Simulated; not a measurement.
# CeO2/CaF2: short-period superlattices

How do the layer thicknesses change the gap of CeO2/CaF2? The crystals are CeO2 fluorite(111) and CaF2 fluorite(111), on a common net of side 3.878 Å (+0.4 % and -0.5 % against typed lattice constants near PBE's). Layer spacings come from each crystal relaxed along the normal on that net, and the joins take bond lengths estimated from both crystals. The stacks are then relaxed. The first steps treat the bulk crystals alone.

Program: an electronic-structure code. Level of theory: PBE DFT, plane waves, PAW files, in the first sound run; inputs show where later runs differ. Results are calculated unless marked as measured.

Report form: the programs' logs are mostly left out.

**1. Starting point**

It takes space group R-3m (No. 166, trigonal). Conventional cell: a = 3.878 Å, b = 3.878 Å, c = 9.428 Å, α = 90.00°, β = 90.00°, γ = 120.00°. O has 4 Ce at 2.36 to 2.37 Å nearest. Nearest to Ce lie 8 O at 2.36 to 2.37 Å. Farther neighbours and most contacts between anions are not listed.

**2. Relaxing along the normal, strain 0.0045, crystal CeO2 fluorite(111)**

The crystal is held to the common net and relaxed along the normal.

input.yaml reads:

```yaml
crystal:
  lattice:
    - [3.878, 0.0, 0.0]
    - [-1.939, 3.3584465159, 0.0]
    - [0.0, 0.0, 9.4275107401]
  atoms:
    - { symbol: O, position: [0.0, 0.0, 0.0] }
    - { symbol: Ce, position: [0.3333333333, 0.6666666667, 0.0833333333] }
    - { symbol: O, position: [0.6666666667, 0.3333333333, 0.1666666667] }
    - { symbol: O, position: [0.3333333333, 0.6666666667, 0.3333333333] }
    - { symbol: Ce, position: [0.6666666667, 0.3333333333, 0.4166666667] }
    - { symbol: O, position: [0.0, 0.0, 0.5] }
    - { symbol: O, position: [0.6666666667, 0.3333333333, 0.6666666667] }
    - { symbol: Ce, position: [0.0, 0.0, 0.75] }
    - { symbol: O, position: [0.3333333333, 0.6666666667, 0.8333333333] }
kpoints:
  mp_grid: { grid: [8, 8, 4] }
scf:
  occupations: { method: fixed }
  max_iter: 120
hamiltonian:
  xc: pbe
output: {}
relax:
  f_tol: 0.01
  max_steps: 40
  cell: { fix: [a, b, angles] }
```

Launch:

```console
> dft run input.yaml --threads 4 --pin off --max-ram 10240MiB --backend cpu --events-out ev --progress --plain --runs-dir out
```

Wall time 7.4 s (4 threads of Intel Xeon Platinum 8488C (Sapphire Rapids), shared host); peak memory 0.64 GiB; 28 s of CPU time.

Little changed from the start: no atom moved by 0.005 Å and no cell edge by 0.1 %.

Numbers from this step:

```yaml
free_energy: -23147.4764 eV
fermi_energy: 10.68 eV
pressure: -0.5127 GPa
```

**3. Band edges, strain 0.0045, crystal CeO2 fluorite(111)**

The band edges of this cell are searched, off the mesh as well.

input.yaml reads:

```yaml
crystal:
  lattice:
    - [3.878, 0.0, 0.0]
    - [-1.939, 3.3584465159, 0.0]
    - [0.0, 0.0, 9.4238035576]
  atoms:
    - { symbol: O, position: [0.0, 0.0, 8.69695e-05] }
    - { symbol: Ce, position: [0.3333333333, 0.6666666667, 0.0833333333] }
    - { symbol: O, position: [0.6666666667, 0.3333333333, 0.1665796972] }
    - { symbol: O, position: [0.3333333333, 0.6666666667, 0.3334203028] }
    - { symbol: Ce, position: [0.6666666667, 0.3333333333, 0.4166666667] }
    - { symbol: O, position: [0.0, 0.0, 0.4999130305] }
    - { symbol: O, position: [0.6666666667, 0.3333333333, 0.6667536361] }
    - { symbol: Ce, position: [0.0, 0.0, 0.75] }
    - { symbol: O, position: [0.3333333333, 0.6666666667, 0.8332463639] }
kpoints:
  mp_grid: { grid: [8, 8, 4] }
  band_path: { path: [VBM, CBM], npoints: 24 }
scf:
  occupations: { method: fixed }
  max_iter: 120
hamiltonian:
  xc: pbe
output:
  eigenvalues: true
checkpoint:
  write: CeO2.run
  compress: false
  write_wavefunctions: false
```

It took 8 s on 4 threads; peak memory 0.57 GiB; 30 s of CPU time.

Numbers from this step:

| Item | Value |
| --- | --- |
| free energy | -23147.4765 eV |
| gap on the k-mesh | 1.888 eV |
| gap on path | 1.880 eV, by band count; negative where bands overlap |
| edge places on path | 0, 0.5266 1/A along the path |

Electronic bands along the path, in eV, zero at the Fermi level (highest filled level under fixed occupations); v1 is the highest filled band, c1 the lowest empty one:

| point | v4 | v3 | v2 | v1 | c1 | c2 | c3 | c4 |
| --- | --- | --- | --- | --- | --- | --- | --- | --- |
| VBM | -0.57 | -0.36 | -0.29 | 0.01 | 1.98 | 2.00 | 2.10 | 2.10 |
| halfway | -0.73 | -0.34 | -0.32 | -0.16 | 1.95 | 1.96 | 2.04 | 2.06 |
| CBM | -0.66 | -0.66 | -0.39 | -0.39 | 1.89 | 1.99 | 1.99 | 2.01 |

The searched edges give 1.88 eV, against 1.89 eV on the mesh.

**4. Relaxing along the normal, strain -0.0047, crystal CaF2 fluorite(111)**

System of this step: CaF2. Symmetry: R-3m, No. 166, trigonal system. Conventional cell: a = 3.878 Å, b = 3.878 Å, c = 9.575 Å, α = 90.00°, β = 90.00°, γ = 120.00°. Nearest to F lie 4 Ca at 2.38 to 2.39 Å. Ca has 8 F at 2.38 to 2.39 Å nearest. Farther neighbours and most contacts between anions are not listed.

input.yaml reads:

```yaml
crystal:
  lattice:
    - [3.878, 0.0, 0.0]
    - [-1.939, 3.3584465159, 0.0]
    - [0.0, 0.0, 9.5747350587]
  atoms:
    - { symbol: F, position: [0.0, 0.0, 0.0] }
    - { symbol: Ca, position: [0.3333333333, 0.6666666667, 0.0833333333] }
    - { symbol: F, position: [0.6666666667, 0.3333333333, 0.1666666667] }
    - { symbol: F, position: [0.3333333333, 0.6666666667, 0.3333333333] }
    - { symbol: Ca, position: [0.6666666667, 0.3333333333, 0.4166666667] }
    - { symbol: F, position: [0.0, 0.0, 0.5] }
    - { symbol: F, position: [0.6666666667, 0.3333333333, 0.6666666667] }
    - { symbol: Ca, position: [0.0, 0.0, 0.75] }
    - { symbol: F, position: [0.3333333333, 0.6666666667, 0.8333333333] }
kpoints:
  mp_grid: { grid: [8, 8, 4] }
scf:
  occupations: { method: fixed }
  max_iter: 120
hamiltonian:
  xc: pbe
output: {}
relax:
  f_tol: 0.01
  max_steps: 40
  cell: { fix: [a, b, angles] }
```

Wall time 3.5 s (4 threads); peak memory 0.6 GiB; 13 s of CPU time.

Step by step:

| step | energy less that of the first step (eV) | largest force component (eV/Å) | pressure (GPa) | volume (Å³) |
| --- | --- | --- | --- | --- |
| 1 | 0.0000 | 0.0182 | 0.53 | 124.70 |
| 2 | 0.0006 | 0.0070 | 0.36 | 124.94 |
| 3* | -0.0003 | 0.0070 | 0.37 | 124.94 |

Relaxation steps marked * repeat the geometry before them on a plane-wave basis chosen anew for their cell, so energy and pressure can jump there.

The run keeps the 36 symmetry operations that it works with, so distortions that break them were not tested.

| conventional cell, symmetrised | before | after | change |
| --- | --- | --- | --- |
| a (Å) | 3.878 | 3.878 | +0.0 % |
| b (Å) | 3.878 | 3.878 | +0.0 % |
| c (Å) | 9.575 | 9.593 | +0.2 % |
| volume (Å³/atom) | 13.86 | 13.88 | +0.2 % |

The relaxed structure:

```cif
data_structure
_symmetry_space_group_name_H-M 'P 1'
_symmetry_Int_Tables_number 1
_cell_length_a 3.8780
_cell_length_b 3.8780
_cell_length_c 9.5933
_cell_angle_alpha 90.000
_cell_angle_beta 90.000
_cell_angle_gamma 120.000
_cell_volume 124.94
loop_
_atom_site_label
_atom_site_type_symbol
_atom_site_fract_x
_atom_site_fract_y
_atom_site_fract_z
_atom_site_occupancy
F1 F 0.00000 0.00000 0.99954 1
Ca2 Ca 0.33333 0.66667 0.08333 1
F3 F 0.66667 0.33333 0.16713 1
F4 F 0.33333 0.66667 0.33287 1
Ca5 Ca 0.66667 0.33333 0.41667 1
F6 F 0.00000 0.00000 0.50046 1
F7 F 0.66667 0.33333 0.66621 1
Ca8 Ca 0.00000 0.00000 0.75000 1
F9 F 0.33333 0.66667 0.83379 1
```

This step gave:

```yaml
free_energy: -10319.4303 eV
fermi_energy: 3.116 eV
pressure: 0.3708 GPa
```

The cell grew by 0.2 % in volume.

**5. The bulk crystal and its band edges, strain -0.0047, crystal CaF2 fluorite(111)**

The band edges of the next crystal.

input.yaml reads:

```yaml
crystal:
  lattice:
    - [3.878, 0.0, 0.0]
    - [-1.939, 3.3584465159, 0.0]
    - [0.0, 0.0, 9.5933343784]
  atoms:
    - { symbol: F, position: [0.0, 0.0, -0.0004595338] }
    - { symbol: Ca, position: [0.3333333333, 0.6666666667, 0.0833333333] }
    - { symbol: F, position: [0.6666666667, 0.3333333333, 0.1671262005] }
    - { symbol: F, position: [0.3333333333, 0.6666666667, 0.3328737995] }
    - { symbol: Ca, position: [0.6666666667, 0.3333333333, 0.4166666667] }
    - { symbol: F, position: [0.0, 0.0, 0.5004595338] }
    - { symbol: F, position: [0.6666666667, 0.3333333333, 0.6662071328] }
    - { symbol: Ca, position: [0.0, 0.0, 0.75] }
    - { symbol: F, position: [0.3333333333, 0.6666666667, 0.8337928672] }
kpoints:
  mp_grid: { grid: [8, 8, 4] }
  band_path: { path: [VBM, CBM], npoints: 24 }
scf:
  occupations: { method: fixed }
  max_iter: 120
hamiltonian:
  xc: pbe
output:
  eigenvalues: true
checkpoint:
  write: CaF2.run
  compress: false
  write_wavefunctions: false
```

It took 4.7 s on 4 threads; peak memory 0.55 GiB; 17 s of CPU time.

This step gave:

| Item | Value |
| --- | --- |
| free energy | -10319.4313 eV |
| gap on the k-mesh | 7.170 eV |
| gap on path | 7.170 eV, by band count; negative where bands overlap |
| edge places on path | 0, 0.9354 1/A along the path |

Electronic bands along the path, in eV, zero at the Fermi level (highest filled level under fixed occupations); v1 is the highest filled band, c1 the lowest empty one:

| point | v4 | v3 | v2 | v1 | c1 |
| --- | --- | --- | --- | --- | --- |
| VBM | -0.55 | -0.36 | -0.34 | 0.00 | 8.06 |
| halfway | -0.40 | -0.37 | -0.36 | -0.21 | 8.36 |
| CBM | -0.64 | -0.26 | -0.26 | -0.24 | 7.17 |

The searched edges give 7.17 eV, as on the mesh.

**6. Relaxing the interfaces, stack CeO2 3 / CaF2 9, atomic layers of each crystal 3×9**

System of this step: CeO2 (3) / CaF2 (9). The cell holds 12 atoms: 2 O, 1 Ce, 6 F and 3 Ca. Its edges and angles: a = 3.878 Å, b = 3.878 Å, c = 12.930 Å, α = 98.6°, β = 81.4°, γ = 120.0°. Regions: 0: CeO2, 3 atoms (2 O and 1 Ce); 1: CaF2, 9 atoms (6 F and 3 Ca). The structure's axis is c.

The stack is relaxed at a fixed cell, since the spacings at the joins were only estimated. The total length stays as laid.

input.yaml reads:

```yaml
crystal:
  lattice:
    - [3.878, 0.0, 0.0]
    - [-1.939, 3.3584465159, 0.0]
    - [1.939, -1.119482172, 12.7346022309]
  atoms:
    - { symbol: O, position: [0.0, 0.0, 0.0] }
    - { symbol: Ce, position: [0.312798799, 0.687201201, 0.061603603] }
    - { symbol: O, position: [0.625597598, 0.374402402, 0.123207206] }
    - { symbol: F, position: [0.2508764357, 0.7491235643, 0.2473706928] }
    - { symbol: Ca, position: [0.5631685938, 0.4368314062, 0.3104942186] }
    - { symbol: F, position: [-0.1245392482, 0.1245392482, 0.3736177445] }
    - { symbol: F, position: [0.500506641, 0.499493359, 0.4984800771] }
    - { symbol: Ca, position: [-0.187201201, 0.187201201, 0.561603603] }
    - { symbol: F, position: [0.1250909571, 0.8749090429, 0.6247271288] }
    - { symbol: F, position: [-0.2498631538, 0.2498631538, 0.7495894615] }
    - { symbol: Ca, position: [0.0624290042, 0.9375709958, 0.8127129873] }
    - { symbol: F, position: [0.3747211623, 0.6252788377, 0.8758365132] }
kpoints:
  mp_grid: { grid: [8, 8, 2] }
scf:
  occupations: { method: fixed }
  max_iter: 120
hamiltonian:
  xc: pbe
output:
  eigenvalues: false
  forces: true
relax:
  f_tol: 0.02
  max_steps: 40
```

Elapsed: 13 s, on 4 threads; peak memory 0.81 GiB; 48 s of CPU time.

The steps of the relaxation:

| step | energy less that of the first step (eV) | largest force component (eV/Å) |
| --- | --- | --- |
| 1 | 0.0000 | 0.5850 |
| 2 | -0.0402 | 0.1793 |
| 3 | -0.0435 | 0.0893 |
| 4 | -0.0446 | 0.0121 |
| 5 | -0.0446 | 0.0122 |

The atoms that moved most (Å):

| atom | dx | dy | dz | length |
| --- | --- | --- | --- | --- |
| F12 | 0.000 | 0.000 | -0.080 | 0.080 |
| F4 | 0.000 | 0.000 | 0.080 | 0.080 |
| Ca5 | 0.000 | 0.000 | 0.031 | 0.031 |
| Ca11 | 0.000 | 0.000 | -0.031 | 0.031 |
| F7 | 0.000 | 0.000 | 0.017 | 0.017 |
| F9 | 0.000 | 0.000 | -0.017 | 0.017 |
| F10 | 0.000 | 0.000 | -0.015 | 0.015 |
| F6 | 0.000 | 0.000 | 0.015 | 0.015 |

This step gave:

```yaml
free_energy: -18034.8572 eV
fermi_energy: 6.212 eV
```

The largest force component on a free atom ends at 0.012 eV/Å.

**7. Band edges of the superlattice, atomic layers of each crystal 3×9**

The band edges of this cell are searched, off the mesh as well. The next step's energy window follows from its gap.

input.yaml reads:

```yaml
crystal:
  lattice:
    - [3.878, 0.0, 0.0]
    - [-1.939, 3.3584465159, 0.0]
    - [1.939, -1.119482172, 12.7346022309]
  atoms:
    - { symbol: O, position: [-0.0001769647, 0.0001769647, 0.0005321095] }
    - { symbol: Ce, position: [0.312798799, 0.687201201, 0.061603603] }
    - { symbol: O, position: [0.6257745627, 0.3742254373, 0.1226750965] }
    - { symbol: F, position: [0.2487805579, 0.7512194421, 0.2536567359] }
    - { symbol: Ca, position: [0.5623580034, 0.4376419966, 0.3129246092] }
    - { symbol: F, position: [-0.1249447014, 0.1249447014, 0.3748326736] }
    - { symbol: F, position: [0.5000662545, 0.4999337455, 0.4998011566] }
    - { symbol: Ca, position: [-0.187201201, 0.187201201, 0.561603603] }
    - { symbol: F, position: [0.1255313436, 0.8744686564, 0.6234060494] }
    - { symbol: F, position: [-0.2494577006, 0.2494577006, 0.7483745324] }
    - { symbol: Ca, position: [0.0632395946, 0.9367604054, 0.8102825967] }
    - { symbol: F, position: [0.3768170401, 0.6231829599, 0.8695504701] }
kpoints:
  mp_grid: { grid: [8, 8, 2] }
  band_path: { path: [VBM, CBM], npoints: 24 }
scf:
  occupations: { method: fixed }
  max_iter: 120
hamiltonian:
  xc: pbe
output:
  eigenvalues: true
  write_potential: true
  write_density: true
  volumetric_format: npy
  elf: true
```

Elapsed: 25 s, on 4 threads; peak memory 0.88 GiB.

This step gave:

- free energy: -18034.8577 eV
- Fermi energy: 6.211 eV
- gap on the k-mesh: 2.086 eV
- gap on path: 2.074 eV, by band count; negative where bands overlap
- edge places on path: 0, 1.435 1/A along the path

The electronic bands at the labelled points (eV, zero at the Fermi level (highest filled level under fixed occupations); v1 is the highest filled band, c1 the lowest empty one):

| point | v4 | v3 | v2 | v1 | c1 | c2 | c3 | c4 |
| --- | --- | --- | --- | --- | --- | --- | --- | --- |
| VBM | -1.19 | -0.52 | -0.32 | 0.01 | 2.12 | 2.16 | 2.22 | 2.29 |
| halfway | -0.93 | -0.61 | -0.28 | -0.07 | 2.10 | 2.14 | 2.18 | 2.20 |
| CBM | -0.86 | -0.45 | -0.25 | -0.19 | 2.09 | 2.11 | 2.16 | 2.20 |

ELF in the ca plane at fractional y = 0.000, with atoms of O within 0.2 Å of it. It is the smooth field of the valence electrons, not physical close to the nuclei.

Values, 6 rows by 16 columns, each cell a mean:
```
0.73 0.43 0.03 0.01 0.18 0.74 0.75 0.16 0.41 0.30 0.14 0.07 0.33 0.59 0.16 0.73
0.33 0.11 0.02 0.02 0.10 0.66 0.77 0.20 0.68 0.74 0.10 0.46 0.34 0.04 0.04 0.27
0.25 0.31 0.07 0.16 0.21 0.18 0.40 0.08 0.33 0.41 0.06 0.46 0.45 0.05 0.12 0.03
0.23 0.36 0.09 0.30 0.53 0.08 0.02 0.01 0.04 0.35 0.40 0.09 0.15 0.11 0.04 0.07
0.44 0.12 0.04 0.18 0.35 0.06 0.02 0.01 0.12 0.73 0.78 0.23 0.72 0.74 0.15 0.58
0.67 0.37 0.02 0.03 0.06 0.29 0.35 0.04 0.04 0.50 0.73 0.22 0.78 0.84 0.33 0.75
```
Columns run along c (12.9 Å), rows up along a (3.9 Å). Atoms in or near the plane, at fractional coordinates: O at (0.00, 0.00).

Valence density in the ca plane at fractional y = 0.000, with atoms of O within 0.2 Å of it. It is the smooth field of the valence electrons, not physical close to the nuclei.

Ten steps, logarithmic in the rise over the least value, from '0' (0.0 e/Å³) to '9' (6.9 e/Å³), each cell a mean:
```
985210000014676311233322211367642368
654210000014798522466521112223321235
333210000013677522477631123321111112
233321001112344311356531134432111001
244432112321111100134321123331111001
244442223432100000012332112222111001
233432123442100000013565321344311112
443221112332100000014788532578742234
864210001111111000013688533699863357
985210000012343100012455422689863479
```
Columns run along c (12.9 Å), rows up along a (3.9 Å). Atoms in or near the plane, at fractional coordinates: O at (0.00, 0.00).

Electrostatic potential energy in the ca plane at fractional y = 0.000, with atoms of O within 0.2 Å of it. With pseudopotentials it is smooth inside the atoms' cores, unlike the true potential.

Ten even steps from '0' (-31 eV) to '9' (12 eV), each cell a mean:
```
028999999999747999877899999742268971
579999999999402898633579999987789998
998999999999734998520368999999999999
877789999999999998742478999999999999
865678999999999999876789999999999999
865578999999999999998999999988999999
887789999999999999999868998766789999
998889999999999999999512898410268999
269999999999999999999722797200038972
018999999999999999989988998400037950
```
Columns run along c (12.9 Å; values clipped at the 3rd and 97th percentile), rows up along a (3.9 Å). Atoms in or near the plane, at fractional coordinates: O at (0.00, 0.00).

The searched edges give 2.07 eV, against 2.09 eV on the mesh.

**8. Minibands and complex bands along the stacking, atomic layers of each crystal 3×9, gap between the searched band edges 2.0737 eV**

This step: PBE DFT, plane waves, PAW files; complex bands by layer matching along the plane's normal.

The whole cell is now the period, so open channels are minibands and Im kz is the decay through the stack.

input.yaml: that of step 7 with these lines changed.

```diff
@@ -20,3 +20,2 @@
   mp_grid: { grid: [8, 8, 2] }
-  band_path: { path: [VBM, CBM], npoints: 24 }
 scf:
@@ -28,5 +27,6 @@
   eigenvalues: true
-  write_potential: true
-  write_density: true
-  volumetric_format: npy
-  elf: true
+  transmission:
+    leads: [[0, 0]]
+    kpoints: [[0.0, 0.0], [-0.5, 0.0]]
+    e_range: [-1.5, 3.57]
+    de: 0.07
```

It took 13 s on 4 threads; peak memory 0.77 GiB; 36 s of CPU time.

This step gave:

```yaml
decay_constant_at_the_filling_level_zone_centre: 0.5900 Å⁻¹
decay_constant_at_the_filling_level_slowest_listed_point: 0.59 Å⁻¹
```

Lower lead, k parallel (0, 0); values up to 1.415 1/Å, a degenerate pair printed once or twice; energies at which all values exceed this have no row. Table of Im kz of the slowest decaying states by energy, zero at the highest filled level on the SCF mesh:

| energy (eV) | decay 1 (Å⁻¹) | decay 2 (Å⁻¹) | decay 3 (Å⁻¹) | decay 4 (Å⁻¹) |
| --- | --- | --- | --- | --- |
| -1.5000 | 0.304 | 0.585 | 0.659 | 0.739 |
| -1.2200 | 0.160 | 0.650 | 0.703 | 0.963 |
| -1.0100 | 0.227 | 0.679 | 0.706 | 0.977 |
| -0.7300 | 0.164 | 0.695 | 0.710 | 0.996 |
| -0.5200 | 0.364 | 0.688 | 0.713 | 1.01 |
| -0.2400 | 0.456 | 0.618 | 0.717 | 1.03 |
| -0.0300 | 0.498 | 0.627 | 0.720 | 1.05 |
| 0.2500 | 0.535 | 0.724 | 0.754 | 1.08 |
| 0.5300 | 0.560 | 0.726 | 0.815 | 1.13 |
| 0.7400 | 0.574 | 0.727 | 0.850 | 1.22 |
| 1.0200 | 0.590 | 0.703 | 0.747 | 0.889 |
| 1.2300 | 0.601 | 0.683 | 0.760 | 0.917 |
| 1.5100 | 0.620 | 0.651 | 0.772 | 0.954 |
| 1.7200 | 0.611 | 0.642 | 0.783 | 0.926 |
| 2.0000 | 0.507 | 0.697 | 0.814 | 0.817 |
| 2.2800 | 0.440 | 0.778 | 0.820 | 1.31 |
| 2.4900 | 0.523 | 0.718 | 0.900 | 0.971 |
| 2.7700 | 0.267 | 0.645 | 0.747 | 0.784 |
| 2.9800 | 0.451 | 0.684 | 0.783 | 0.857 |
| 3.2600 | 0.460 | 0.695 | 0.838 | 0.993 |
| 3.4700 | 0.455 | 0.697 | 0.853 | 0.872 |

Lower lead, k parallel (-0.5, 0); values up to 1.415 1/Å, a degenerate pair printed once or twice; energies at which all values exceed this have no row. The Im kz of the slowest decaying states by energy, zero at the highest filled level on the SCF mesh:

| energy (eV) | decay 1 (Å⁻¹) | decay 2 (Å⁻¹) | decay 3 (Å⁻¹) | decay 4 (Å⁻¹) |
| --- | --- | --- | --- | --- |
| -1.5000 | 0.310 | 0.586 | 0.633 | 0.683 |
| -1.2200 | 0.378 | 0.598 | 0.685 | 0.695 |
| -1.0100 | 0.368 | 0.501 | 0.696 | 0.718 |
| -0.7300 | 0.427 | 0.681 | 0.755 | 0.784 |
| -0.5200 | 0.552 | 0.646 | 0.780 | 0.784 |
| -0.2400 | 0.242 | 0.590 | 0.672 | 0.812 |
| -0.0300 | 0.603 | 0.737 | 0.836 | 0.960 |
| 0.2500 | 0.671 | 0.804 | 0.863 | 0.997 |
| 0.5300 | 0.702 | 0.711 | 0.859 | 0.879 |
| 0.7400 | 0.712 | 0.739 | 0.879 | 0.904 |
| 1.0200 | 0.725 | 0.765 | 0.872 | 0.974 |
| 1.2300 | 0.734 | 0.784 | 0.861 | 0.970 |
| 1.5100 | 0.744 | 0.799 | 0.860 | 0.919 |
| 1.7200 | 0.755 | 0.778 | 0.876 | 0.940 |
| 2.0000 | 0.720 | 0.761 | 0.786 | 0.790 |
| 2.2800 | 0.631 | 0.746 | 0.977 | 1.01 |
| 2.4900 | 0.634 | 0.678 | 0.835 | 0.847 |
| 2.7700 | 0.689 | 0.695 | 0.954 | 0.968 |
| 2.9800 | 0.493 | 0.699 | 0.717 | 1.01 |
| 3.2600 | 0.645 | 0.708 | 0.739 | 0.983 |
| 3.4700 | 0.654 | 0.720 | 0.754 | 0.934 |

At +1.02 eV, the grid energy nearest the filling level (the middle of the gap on the SCF mesh), the slowest state at the listed wavevectors decays with κ = 0.59 Å⁻¹, its amplitude falling by e over 1.7 Å.

(Continued in part 2 of 3.)

[Logs are printed without paths, hosts, clocks, repeated set-up lines and the standing remarks that a program may print on its own settings, such as how far it seeks lower states.]

[Hosts, paths, dates, database ids (printed as entryN), source tags and the programs' standing remarks are cut or masked in the printed files.]
